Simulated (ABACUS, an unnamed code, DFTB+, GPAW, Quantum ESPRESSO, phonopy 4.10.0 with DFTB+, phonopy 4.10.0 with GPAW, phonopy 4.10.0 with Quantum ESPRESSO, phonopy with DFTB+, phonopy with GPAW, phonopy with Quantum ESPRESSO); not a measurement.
# NaBe (Pm-3m): modes at Γ in several programs

Aim: the zone-centre modes of NaBe (Pm-3m) from the forces on displaced atoms, in more than one program.

Calculated with GPAW 26.7.0; DFT PBE, scalar-relativistic, plane waves, GPAW PAW setups (first level).

The structure was built from a prototype and need not be the compound's stable phase.

## 1. Set-up

The structure is cubic, space group Pm-3m (No. 221). The conventional cell has a = 3.497 Å, b = 3.497 Å, c = 3.497 Å, α = 90.00°, β = 90.00°, γ = 90.00°. Nearest to Be lie 8 Na at 3.03 Å. Nearest to Na lie 8 Be at 3.03 Å. Farther neighbours are not listed.

Structure file:

```cif
data_structure
_symmetry_space_group_name_H-M 'Pm-3m'
_symmetry_Int_Tables_number 221
_cell_length_a 3.4966
_cell_length_b 3.4966
_cell_length_c 3.4966
_cell_angle_alpha 90.000
_cell_angle_beta 90.000
_cell_angle_gamma 90.000
_cell_volume 42.75
loop_
_atom_site_label
_atom_site_type_symbol
_atom_site_symmetry_multiplicity
_atom_site_Wyckoff_symbol
_atom_site_fract_x
_atom_site_fract_y
_atom_site_fract_z
_atom_site_occupancy
Be1 Be 1 a 0.00000 0.00000 0.00000 1
Na1 Na 1 b 0.50000 0.50000 0.50000 1
```

## 2. A first look

A cheap run with smearing and empty bands tells whether the crystal has a gap, which sets the smearing width and the k meshes later on.

This step: DFT PBE, scalar-relativistic, plane waves, PAW; PAW set soft_1 (unnamed code).

input.yaml

```yaml
crystal:
  lattice:
    - [3.49659533, 0.0, 0.0]
    - [0.0, 3.49659533, 0.0]
    - [0.0, 0.0, 3.49659533]
  atoms:
    - { symbol: Be, position: [0.0, 0.0, 0.0] }
    - { symbol: Na, position: [0.5, 0.5, 0.5] }
kpoints:
  mp_grid: { grid: [6, 6, 6] }
hamiltonian:
  xc: pbe
  pseudopotentials: { kind: paw, paw: { folder: soft_1 } }
scf:
  occupations: { method: gaussian, width: 0.1 }
output:
  forces: true
  stress: true
  eigenvalues: true
```

The run is started by

```console
dft run input.yaml --threads 2 --pin off --max-ram 5120MiB --backend cpu --events-out ev --progress --plain --runs-dir out
```

Planned after this: relaxing the cell, ABACUS PBE; displaced cells, GPAW PBE; from forces to phonons, GPAW PBE; forces on displaced atoms, Quantum ESPRESSO PBE; from forces to phonons, Quantum ESPRESSO PBE; side by side: GPAW PBE 650 and Quantum ESPRESSO PBE GBRV ultrasoft 45; displaced cells, DFTB+ GFN1-xTB; from forces to phonons, DFTB+ GFN1-xTB; side by side: GPAW PBE 650 and DFTB+ GFN1-xTB; all levels side by side. Settings of the main run: cutoff 650 eV, smearing width 0.1 eV, 12×12×12 k-mesh, 1×1×1 supercell, displacement 0.02 Å, n displaced cells 2.

What does the calculation give for the highest and lowest optical mode, GPAW PBE 650; and highest optical zone-centre mode (first level)?

2 atoms give 6 modes, of which three are translations at zero and 3 are optical. In the optical mode the centre of mass rests, so Be takes the share M(Na)/(M(Be) + M(Na)) = 72 % of the kinetic energy. With GPAW PBE the optical modes of NaBe at the zone centre lie at 257 cm⁻¹, so it is stable at Γ.

* highest and lowest optical mode, GPAW PBE 650: 257 and 257 cm⁻¹
* highest and lowest optical mode, Quantum ESPRESSO PBE GBRV ultrasoft 45: 260 and 260 cm⁻¹
* highest and lowest optical mode, DFTB+ GFN1-xTB: 102 and 102 cm⁻¹
* highest optical zone-centre mode (no LO-TO term) (first level): 257.4 cm⁻¹

In the first level's cell, Quantum ESPRESSO PBE GBRV ultrasoft 45 misses GPAW PBE 650 by 1.1 %, and DFTB+ GFN1-xTB, the farthest, misses it by 60 % of its highest frequency (root mean square). Quantum ESPRESSO PBE GBRV ultrasoft 45 and DFTB+ GFN1-xTB stand 61 % apart by the same measure. The levels ran on unlike k meshes (12×12×12 and 8×8×8), which enters the differences in a metal. Where modes are paired by rank, a crossing of modes can hide larger changes than these shares show. No phonons were obtained from ABACUS PBE. No row of the table has an imaginary mode at the zone centre; other wavevectors were not solved. Fitted and semiempirical models are trusted only near the systems that they were fitted to. These are harmonic frequencies in the cell as listed, which was not relaxed: anharmonic shifts and linewidths are left out, and soft modes can hang on that cell. In a metal the frequencies hang on the k mesh and the smearing, most of all near Kohn anomalies. The runs are without spin polarisation, although the cell has an odd electron count or an open d or f shell, so a magnetic state was not tested. The structure is a hypothetical one, built on a prototype. The electrons are smeared by 0.0999611 and 0.1 eV in the forces, which acts like an electron temperature; in a metal or semimetal, modes can move by several per cent with it and with the k mesh.

Wall times in the study that this comes from, which may hold more runs than are used here (NaBe, 2 atoms), on shared hosts:

| program | run | level | k-mesh | cutoff | supercell | hardware | wall time |
| --- | --- | --- | --- | --- | --- | --- | --- |
| unnamed code | SCF | PBE | 6×6×6 | 420 eV | – | 2 threads of AMD EPYC 7R13 (Zen 3) | 0.33 s |

[Host names and launcher messages were left out of these logs when they were recorded.]

[Logs are printed without paths, hosts, clocks, repeated set-up lines and the standing remarks that a program may print on its own settings, such as how far it seeks lower states.]

[Hosts, paths, dates, database ids (printed as entryN), source tags and the programs' standing remarks are cut or masked in the printed files.]

[This study's Quantum ESPRESSO runs used version 7.5.]
